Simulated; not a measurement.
# A ladder of settings on (5,5) carbon nanotube (60 atoms)

One fixed geometry of (5,5) carbon nanotube (60 atoms) is solved on a ladder of settings. A setting counts as converged where the r.m.s. difference of forces stays under 1 % of the r.m.s. force.

Calculated with an electronic-structure code; Kohn-Sham DFT, PBE+D3(BJ), PAW (set soft_2), plane waves.

Report form: the programs' logs are mostly left out.

## Step 1: The structure

The cell holds 60 atoms: 60 C. Its edges and angles: a = 15.633 Å, b = 15.744 Å, c = 7.295 Å, α = 90.0°, β = 90.0°, γ = 90.0°. It derives from C (graphene). Graphene sheet (a = 2.46 Å) rolled into a (5,5) tube of diameter 6.78 Å, 3 periods, 9 Å of vacuum; minimised with a classical potential (one cell length free). Vacuum lies along a and b. The structure repeats along c.

## Step 2: Plane-wave single point

This run is the reference for what follows, at a cutoff of 420 eV.

Input file input.yaml:

```yaml
crystal:
  lattice:
    - [15.63316, 0.0, 0.0]
    - [0.0, 15.7442, 0.0]
    - [0.0, 0.0, 7.29523]
  atoms:
    - { symbol: C, position: [0.71132, 0.54462, 0.17248] }
    - { symbol: C, position: [0.69737, 0.58723, 0.00581] }
    - { symbol: C, position: [0.64454, 0.65942, 0.00581] }
    - { symbol: C, position: [0.60803, 0.68575, 0.17248] }
    - { symbol: C, position: [0.52256, 0.71333, 0.17248] }
    - { symbol: C, position: [0.47744, 0.71333, 0.33914] }
    - { symbol: C, position: [0.39197, 0.68575, 0.00581] }
    - { symbol: C, position: [0.35546, 0.65942, 0.17248] }
[... 48 atom lines left out ...]
    - { symbol: C, position: [0.60803, 0.31425, 0.83914] }
    - { symbol: C, position: [0.64454, 0.34058, 0.00581] }
    - { symbol: C, position: [0.69737, 0.41277, 0.00581] }
    - { symbol: C, position: [0.71132, 0.45538, 0.83914] }
kpoints:
  mp_grid: { grid: [1, 1, 2] }
hamiltonian:
  xc: pbe
  dispersion: d3bj
scf:
  occupations: { method: fermi_dirac, width: 0.05 }
output:
  forces: true
  populations: true
  dos:
    method: { smearing: { sigma: 0.15 } }
    de: 0.1
    projected: { site_lists: { C: [C] } }
  eigenvalues: true
  write_density: true
  write_potential: true
  volumetric_format: npy
  elf: true
```

Command:

```
dft run input.yaml --threads 4 --pin off --max-ram 8192MiB --backend cpu --events-out ev --progress --plain --runs-dir out
```

The job ended after 18 s (4 threads of Intel Xeon Platinum 8488C (Sapphire Rapids), shared host; peak memory 3.4 GiB).

The program notes that positions were snapped to a detected symmetry and the exchange-correlation potential is rough where the density is thin.

The run gave:

```yaml
free_energy: -15050.5628 eV
free_energy_per_atom: -250.8427 eV/atom
scf_cycles: 7
r_m_s_force_component: 0.2833 eV/Å
longest_force: 0.4916 eV/Å
fermi_energy: -0.8106 eV
spilling_of_the_projection: 0.01074
```

The r.m.s. force component of 0.28 eV/Å sets the scale for the differences below.

## Step 3: Functional r2SCAN+D3(BJ) (500 eV)

The meta-GGA r2SCAN uses the kinetic energy density as well as the density and its gradient. Besides, the parameters of the dispersion term change with the functional and the cutoff goes from 420 to 500 eV.

This step: Kohn-Sham DFT, r2SCAN+D3(BJ), PAW (set soft_2), plane waves.

input.yaml, the sections that differ from step 2:

```yaml
hamiltonian:
  xc: r2scan
  dispersion: d3bj
output:
  forces: true
  populations: true
  dos:
    method: { smearing: { sigma: 0.1 } }
    de: 0.1
    projected: { site_lists: { C: [C] } }
  eigenvalues: true
# crystal, kpoints, scf: as in step 2
```

Run time: 39 s. Hardware: 4 threads; peak memory 6.4 GiB.

Notices of the run: dispersion damping borrowed.

Forces differ from the reference by 54 meV/Å r.m.s., 19 % of their size. It took 39 s and 8 cycles; the reference's time can't be set against it, since the two runs asked for unlike analyses.

## Step 4: K-mesh 1×1×3

A denser mesh tests the sampling of the Brillouin zone.

This step: Kohn-Sham DFT, PBE+D3(BJ), PAW (set soft_2), plane waves.

Edit input.yaml of step 3 so:

```diff
@@ -8,5 +8,5 @@
 kpoints:
-  mp_grid: { grid: [1, 1, 2] }
+  mp_grid: { grid: [1, 1, 3] }
 hamiltonian:
-  xc: r2scan
+  xc: pbe
   dispersion: d3bj
```

The job ended after 23 s (4 threads; peak memory 3.7 GiB; 89 s of CPU time).

Forces differ from the reference by 75 meV/Å r.m.s., 26 % of their size, far over a tolerance of 1 %; the energy by -4.8 meV/atom. This is the tighter run, so the reference isn't converged in this setting (nor is this run shown to be).

## Step 5: Cutoff 600 eV

The basis is enlarged, to see how much basis error the reference still holds. It goes from 420 to 600 eV.

input.yaml, the sections that differ from step 4:

```yaml
kpoints:
  mp_grid: { grid: [1, 1, 2] }
output:
  forces: true
  populations: true
  dos:
    method: { smearing: { sigma: 0.08 } }
    de: 0.1
    projected: { site_lists: { C: [C] } }
  eigenvalues: true
basis:
  ecutwfc: "600 eV"
# crystal, hamiltonian, scf: as in step 4
```

It took 28 s on 4 threads; peak memory 5.6 GiB; 1.7 min of CPU time.

Forces differ from the reference by 0.097 meV/Å r.m.s., 0.034 % of their size, well within a tolerance of 1 %; the energy by -3.1 meV/atom. It took 28 s and 8 cycles; the reference's time can't be set against it, since the two runs asked for unlike analyses.

## Step 6: Cutoff 300 eV

The basis is cut, and this run measures the price in accuracy. It goes from 420 to 300 eV.

Edit input.yaml of step 5 so:

```diff
@@ -18,3 +18,3 @@
   dos:
-    method: { smearing: { sigma: 0.08 } }
+    method: { smearing: { sigma: 0.15 } }
     de: 0.1
@@ -23,2 +23,2 @@
 basis:
-  ecutwfc: "600 eV"
+  ecutwfc: "300 eV"
```

It took 10 s on 4 threads; peak memory 2.2 GiB.

The program notes that the cutoff lies under the one recommended for these potentials.

Forces differ from the reference by 33 meV/Å r.m.s., 12 % of their size, far over a tolerance of 1 %; the energy by +126 meV/atom. The setting is coarser than the default on purpose.

## Step 7: Own harder PAW set (820 eV)

Another set of potentials is tried, to see how much of the result hangs on them. Both sets freeze the same number of core electrons. Besides, the cutoff goes from 420 to 820 eV.

This step: Kohn-Sham DFT, PBE+D3(BJ), PAW (dft set), plane waves.

input.yaml, the sections that differ from step 6:

```yaml
hamiltonian:
  xc: pbe
  dispersion: d3bj
  pseudopotentials: { kind: paw, source: dft }
output:
  forces: true
  populations: true
  dos:
    method: { smearing: { sigma: 0.1 } }
    de: 0.1
    projected: { site_lists: { C: [C] } }
  eigenvalues: true
# crystal, kpoints, scf: as in step 6
# basis: removed
```

The job ended after 58 s (4 threads; peak memory 7.2 GiB; 3.6 min of CPU time).

Keys that differ from the reference: hamiltonian.pseudopotentials.kind = "paw" and hamiltonian.pseudopotentials.source = "dft".

Forces differ from the reference by 0.67 meV/Å r.m.s., 0.24 % of their size. It took 58 s and 12 cycles; the reference's time can't be set against it, since the two runs asked for unlike analyses.

## Step 8: Γ point alone

Dropping to Γ tests how far the cell itself samples the zone.

This step: Kohn-Sham DFT, PBE+D3(BJ), PAW (set soft_2), plane waves.

input.yaml, the sections that differ from step 7:

```yaml
kpoints:
  mp_grid: { grid: [1, 1, 1] }
hamiltonian:
  xc: pbe
  dispersion: d3bj
output:
  forces: true
  populations: true
  dos:
    method: { smearing: { sigma: 0.08 } }
    de: 0.1
    projected: { site_lists: { C: [C] } }
  eigenvalues: true
# crystal, scf: as in step 7
```

The job ended after 8.9 s (4 threads; peak memory 1.4 GiB).

Forces differ from the reference by 108 meV/Å r.m.s., 38 % of their size, far over a tolerance of 1 %; the energy by +65 meV/atom. The setting is coarser than the default on purpose.

## Step 9: Functional LDA (no dispersion)

LDA has no gradient correction and tends to overbind. Besides, the dispersion term is dropped.

This step: Kohn-Sham DFT, LDA, PAW (set soft_2), plane waves.

input.yaml, the sections that differ from step 8:

```yaml
kpoints:
  mp_grid: { grid: [1, 1, 2] }
hamiltonian:
  xc: lda
output:
  forces: true
  populations: intrinsic
  dos:
    method: { smearing: { sigma: 0.1 } }
    de: 0.1
    projected: { site_lists: { C: [C] } }
  eigenvalues: true
# crystal, scf: as in step 8
```

The job ended after 16 s (4 threads; peak memory 3.3 GiB; 61 s of CPU time).

Keys that differ from the reference: hamiltonian.dispersion removed and hamiltonian.xc = "lda".

Forces differ from the reference by 112 meV/Å r.m.s., 39 % of their size.

## Step 10: Dispersion D4

One dispersion term is swapped for another; the reference holds D3(BJ). Such a term doesn't depend on the density, so the levels stay.

This step: Kohn-Sham DFT, PBE+D4, PAW (set soft_2), plane waves.

input.yaml, the sections that differ from step 9:

```yaml
hamiltonian:
  xc: pbe
  dispersion: d4
output:
  forces: true
  populations: true
  dos:
    method: { smearing: { sigma: 0.08 } }
    de: 0.1
    projected: { site_lists: { C: [C] } }
  eigenvalues: true
# crystal, kpoints, scf: as in step 9
```

It took 16 s on 4 threads; peak memory 3.4 GiB; 60 s of CPU time.

Forces differ from the reference by 25 meV/Å r.m.s., 8.9 % of their size.

## Step 11: The ladder side by side

Differences are against the plane-wave reference (Kohn-Sham DFT, PBE+D3(BJ), PAW (set soft_2), plane waves), whose r.m.s. force component is 0.283 eV/Å. Energies are set beside the reference only for runs with its functional, potentials and electron count. Times are for 4 threads of Intel Xeon Platinum 8488C (Sapphire Rapids), shared host. The reference's time includes ELF and grids, which some other runs skip.

| run | Δ force, r.m.s. (meV/Å) | share of r.m.s. force (%) | Δ energy (meV/atom) | cycles | time | host memory (GiB) |
| --- | --- | --- | --- | --- | --- | --- |
| reference | - | - | - | 7 | 18 s | 3.4 |
| functional r2SCAN+D3(BJ) (500 eV) | 54.2 | 19.1 | - | 8 | 39 s | 6.4 |
| k-mesh 1×1×3 | 74.9 | 26.4 | -4.79 | 8 | 23 s | 3.7 |
| cutoff 600 eV | 0.097 | 0.0342 | -3.12 | 8 | 28 s | 5.6 |
| cutoff 300 eV | 32.7 | 11.6 | 126 | 8 | 10 s | 2.2 |
| own harder PAW set (820 eV) | 0.674 | 0.238 | - | 12 | 58 s | 7.2 |
| Γ point alone | 108 | 38.3 | 64.8 | 8 | 8.9 s | 1.4 |
| functional LDA (no dispersion) | 112 | 39.5 | - | 8 | 16 s | 3.3 |
| dispersion D4 | 25.1 | 8.87 | - | 7 | 16 s | 3.4 |

## Step 12: What the reference run shows

The comparisons rest on this run, so its electronic structure is set out here.

Length of the force by element:

| element | coordination | atoms | mean length of the force (eV/Å) | spread | least | most |
| --- | --- | --- | --- | --- | --- | --- |
| C | all | 60 | 0.491 | 7.0e-4 | 0.490 | 0.492 |

The mean of these charges, 0.043 e, is only the charge that the projection spills.

Löwdin charges by element (they lack the spilled electrons, 0.043 e an atom on average):

| element | coordination | atoms | mean charge (e) | spread | least | most |
| --- | --- | --- | --- | --- | --- | --- |
| C | all | 60 | 0.043 | 0 | 0.0429 | 0.043 |

States in the cell by windows of 1 eV, zero at the Fermi level; the larger projections on atomic orbitals stand beside the total:

| from (eV) | to (eV) | total | C p | C s |
| --- | --- | --- | --- | --- |
| -14 | -13 | 7.2 | 5.0 | 2.1 |
| -13 | -12 | 8.9 | 5.5 | 3.3 |
| -12 | -11 | 13.9 | 9.8 | 3.9 |
| -11 | -10 | 7.3 | 5.5 | 1.7 |
| -10 | -9 | 11.9 | 9.9 | 1.9 |
| -9 | -8 | 14.5 | 12.6 | 1.7 |
| -8 | -7 | 24.9 | 22.8 | 1.7 |
| -7 | -6 | 20.8 | 20.2 | 0.4 |
| -6 | -5 | 19.7 | 18.6 | 0.9 |
| -5 | -4 | 19.8 | 19.4 | 0.3 |
| -4 | -3 | 12.8 | 12.6 | 0.1 |
| -3 | -2 | 12.3 | 12.2 | 0.1 |
| -2 | -1 | 6.3 | 6.3 | 0.0 |
| -1 | 0 | 2.0 | 2.0 | 0.0 |
| 0 | 1 | 2.0 | 2.0 | 0.0 |
| 1 | 2 | 11.0 | 10.5 | 0.2 |
| 2 | 3 | 16.2 | 14.5 | 0.2 |
| 3 | 4 | 10.4 | 4.2 | 0.4 |
| 4 | 5 | 21.6 | 7.6 | 0.6 |

Between -21 and -14 eV lie 58 more states.

The levels nearest the highest filled one (over half full), pooled over k-points and spins:

| level less the highest filled one (eV) | occupation |
| --- | --- |
| -1.34 | 2 |
| -1.34 | 2 |
| -1.23 | 2 |
| -1.23 | 2 |
| 0 | 1.98 |
| 0 | 1.98 |
| 0.472 | 0.018 |
| 0.472 | 0.018 |
| 1.55 | 0 |
| 1.55 | 0 |
| 1.59 | 0 |
| 1.59 | 0 |

ELF in the ca plane at fractional y = 0.287, with atoms of C within 0.2 Å of it. It is the smooth field of the valence electrons, not physical close to the nuclei.

Ten even steps from '_' (0.00) to '@' (0.87), each cell a mean:
```
________________________________________
________________________________________
________________________________________
________________________________________
________________________________________
________________________________________
--::..____..----::______::----..____..--
****++====++******==--++******++====++**
**%%%%####%%##**%%##**%%%%**##%%####%%##
::==######**::::++######++::--**####**--
..--##%%%%++....++%%%%##==..::**%%%%**::
++@@%%::++@@****@@**::##@@++##@@==--%%%%
::**##++**%%----##**++####::++%%**++%%++
@@%%--__..**@@@@**::__--##@@@@++....==@@
**##**--++##****##++--++##******====**##
**%%%%####%%####%%####%%%%**##%%####%%##
::--++++++==::::==++**++--::::==++++==--
____..::::________::::..______..::::..__
________________________________________
________________________________________
________________________________________
________________________________________
________________________________________
________________________________________
```
Columns run along c (7.3 Å), rows up along a (15.6 Å). Atoms in or near the plane, at fractional coordinates: C at (0.34, 0.48), C at (0.17, 0.52), C at (0.67, 0.48), C at (0.51, 0.52), C at (0.01, 0.48), C at (0.84, 0.52).

Electrostatic potential energy in the ca plane at fractional y = 0.287, with atoms of C within 0.2 Å of it. With pseudopotentials it is smooth inside the atoms' cores, unlike the true potential.

Ten even steps from '_' (-50 eV) to '@' (3 eV), each cell a mean:
```
@@@@@@@@@@@@@@@@@@@@@@@@@@@@@@@@@@@@@@@@
@@@@@@@@@@@@@@@@@@@@@@@@@@@@@@@@@@@@@@@@
@@@@@@@@@@@@@@@@@@@@@@@@@@@@@@@@@@@@@@@@
@@@@@@@@@@@@@@@@@@@@@@@@@@@@@@@@@@@@@@@@
@@@@@@@@@@@@@@@@@@@@@@@@@@@@@@@@@@@@@@@@
@@@@@@@@@@@@@@@@@@@@@@@@@@@@@@@@@@@@@@@@
@@@@@@@@@@@@@@@@@@@@@@@@@@@@@@@@@@@@@@@@
@@@@@@@@@@@@@@@@@@@@@@@@@@@@@@@@@@@@@@@@
%%%%##++**%%%%%%%%**++##%%%%%%%%**++##%%
@@%%++::--##%%%%##==::++%%@@%%##--::**%%
%%%%++--==##%%%%##==--++%%%%%%**----**%%
==++::____======++..__..++====--____--++
__..******==____--******::____++******__
==**%%@@%%##====##%%@@%%**==++%%@@@@%%++
..++%%%%%%##::::**%%%%%%++..--##%%%%##==
##%%%%%%%%%%####%%%%%%%%%%##%%%%%%%%%%%%
@@@@@@@@@@@@@@@@@@@@@@@@@@@@@@@@@@@@@@@@
@@@@@@@@@@@@@@@@@@@@@@@@@@@@@@@@@@@@@@@@
@@@@@@@@@@@@@@@@@@@@@@@@@@@@@@@@@@@@@@@@
@@@@@@@@@@@@@@@@@@@@@@@@@@@@@@@@@@@@@@@@
@@@@@@@@@@@@@@@@@@@@@@@@@@@@@@@@@@@@@@@@
@@@@@@@@@@@@@@@@@@@@@@@@@@@@@@@@@@@@@@@@
@@@@@@@@@@@@@@@@@@@@@@@@@@@@@@@@@@@@@@@@
@@@@@@@@@@@@@@@@@@@@@@@@@@@@@@@@@@@@@@@@
```
Columns run along c (7.3 Å; values clipped at the 3rd and 97th percentile), rows up along a (15.6 Å). Atoms in or near the plane, at fractional coordinates: C at (0.34, 0.48), C at (0.17, 0.52), C at (0.67, 0.48), C at (0.51, 0.52), C at (0.01, 0.48), C at (0.84, 0.52).

Löwdin charges run from +0.04 to +0.04 e, about a mean that is the spilled charge alone.

## Step 13: Local order

These statistics describe the geometry on which the runs were made.

Normalised to the volume that the atoms fill. Pair distribution function in bins of 0.1 Å:

| r (Å) | total |
| --- | --- |
| 1.35 | 0.00 |
| 1.45 | 10.70 |
| 1.55 | 0.00 |
| 1.65 | 0.00 |
| 1.75 | 0.00 |
| 1.85 | 0.00 |
| 1.95 | 0.00 |
| 2.05 | 0.00 |
| 2.15 | 0.00 |
| 2.25 | 0.00 |
| 2.35 | 0.00 |
| 2.45 | 7.41 |
| 2.55 | 0.00 |
| 2.65 | 0.00 |
| 2.75 | 0.98 |
| 2.85 | 1.82 |
| 2.95 | 0.00 |
| 3.05 | 0.00 |
| 3.15 | 0.00 |
| 3.25 | 0.00 |
| 3.35 | 0.00 |
| 3.45 | 0.00 |
| 3.55 | 1.14 |
| 3.65 | 1.08 |
| 3.75 | 1.05 |
| 3.85 | 0.00 |
| 3.95 | 0.92 |
| 4.05 | 0.00 |
| 4.15 | 0.00 |
| 4.25 | 1.63 |
| 4.35 | 0.00 |
| 4.45 | 0.00 |
| 4.55 | 0.00 |
| 4.65 | 1.99 |
| 4.75 | 0.00 |
| 4.85 | 0.61 |
| 4.95 | 0.59 |
| 5.05 | 0.85 |
| 5.15 | 0.00 |
| 5.25 | 0.00 |
| 5.35 | 0.00 |
| 5.45 | 0.00 |
| 5.55 | 1.87 |
| 5.65 | 0.00 |

Bonds by pair of elements; cutoffs follow the first minimum of g(r), held within bounds set by covalent radii, and pairs that aren't listed don't count as bonded:

| pair A-B | cutoff (Å) | bonds | mean length (Å) | spread (Å) | shortest (Å) | B about A | A about B |
| --- | --- | --- | --- | --- | --- | --- | --- |
| C-C | 1.82 | 90 | 1.41 | 0 | 1.41 | 3 | 3 |

How many atoms have how many bonded neighbours:

| element | mean | 3 |
| --- | --- | --- |
| C | 3 | 60 |

Bond angles (no mean is given where the spread exceeds 20°):

| angle | count | mean (°) | spread (°) |
| --- | --- | --- | --- |
| C-C-C | 180 | 119 | 0.6 |

The first peak of g(r) lies near 1.43 Å. With the cutoffs above, all C atoms have 3 bonded neighbours. The C-C-C angle averages 119° with a spread of 0.6°.

A closer look about C5, which bears the longest force: 10 atoms, nearest first, numbered in the order of the input, with positions taken from that point.

| atom | x | y | z | distance (Å) | bonds | Löwdin charge (e) | Fx | Fy | Fz (eV/Å) |
| --- | --- | --- | --- | --- | --- | --- | --- | --- | --- |
| C5 | 0.00 | 0.00 | 0.00 | 0.00 | 3 | 0.04 | 0.41 | 0.27 | 0.00 |
| C4 | 1.34 | -0.43 | 0.00 | 1.40 | 3 | 0.04 | -0.17 | 0.46 | 0.00 |
| C6 | -0.71 | 0.00 | 1.22 | 1.41 | 3 | 0.04 | -0.41 | 0.27 | 0.00 |
| C46 | -0.71 | 0.00 | -1.22 | 1.41 | 3 | 0.04 | -0.41 | 0.27 | 0.00 |
| C27 | -2.04 | -0.43 | 1.22 | 2.42 | 3 | 0.04 | 0.17 | 0.46 | 0.00 |
| C7 | -2.04 | -0.43 | -1.22 | 2.42 | 3 | 0.04 | 0.17 | 0.46 | 0.00 |
| C23 | 1.91 | -0.85 | 1.22 | 2.42 | 3 | 0.04 | 0.49 | -0.02 | 0.00 |
| C3 | 1.91 | -0.85 | -1.22 | 2.42 | 3 | 0.04 | 0.49 | -0.02 | 0.00 |
| C25 | 0.00 | 0.00 | 2.43 | 2.43 | 3 | 0.04 | 0.41 | 0.27 | 0.00 |
| C45 | 0.00 | 0.00 | -2.43 | 2.43 | 3 | 0.04 | 0.41 | 0.27 | 0.00 |

The column of bonds counts only the pairs C-C within 1.82 Å; other neighbours, such as metal atoms beside each other in a compound, aren't counted, and periodic images can show an atom twice.

## Step 14: Outcome

```json
{
  "free energy per atom": "-250.8427 eV/atom",
  "r.m.s. force component": "0.2833 eV/Å",
  "wall time of the 9 DFT runs": "3.6 min"
}
```

What this shows: Tightening the reference moves its forces by 0.034 % with a cutoff of 600 eV and 26 % with the k-mesh 1×1×3, so it isn't converged in k-sampling. Of the other numerical variants, cutoff 300 eV (12 %) and Γ point alone (38 %) lie over 1 %. Among the changes of functional, dispersion, potentials or spin set against this reference, functional LDA (no dispersion) moves the forces most, by 112 meV/Å r.m.s. (39 %).

No gap is quoted: a carbon tube of such indices can be metallic, and the k-points needn't hold the crossing of its bands. With the cutoffs above, all C atoms have 3 bonded neighbours.

What to keep in mind: The geometry was minimised with a classical potential and isn't relaxed at this level: its force components are 0.28 eV/Å r.m.s.

[Logs are printed without paths, hosts, clocks, repeated set-up lines and the standing remarks that a program may print on its own settings, such as how far it seeks lower states.]

[Hosts, paths, dates, database ids (printed as entryN), source tags and the programs' standing remarks are cut or masked in the printed files.]
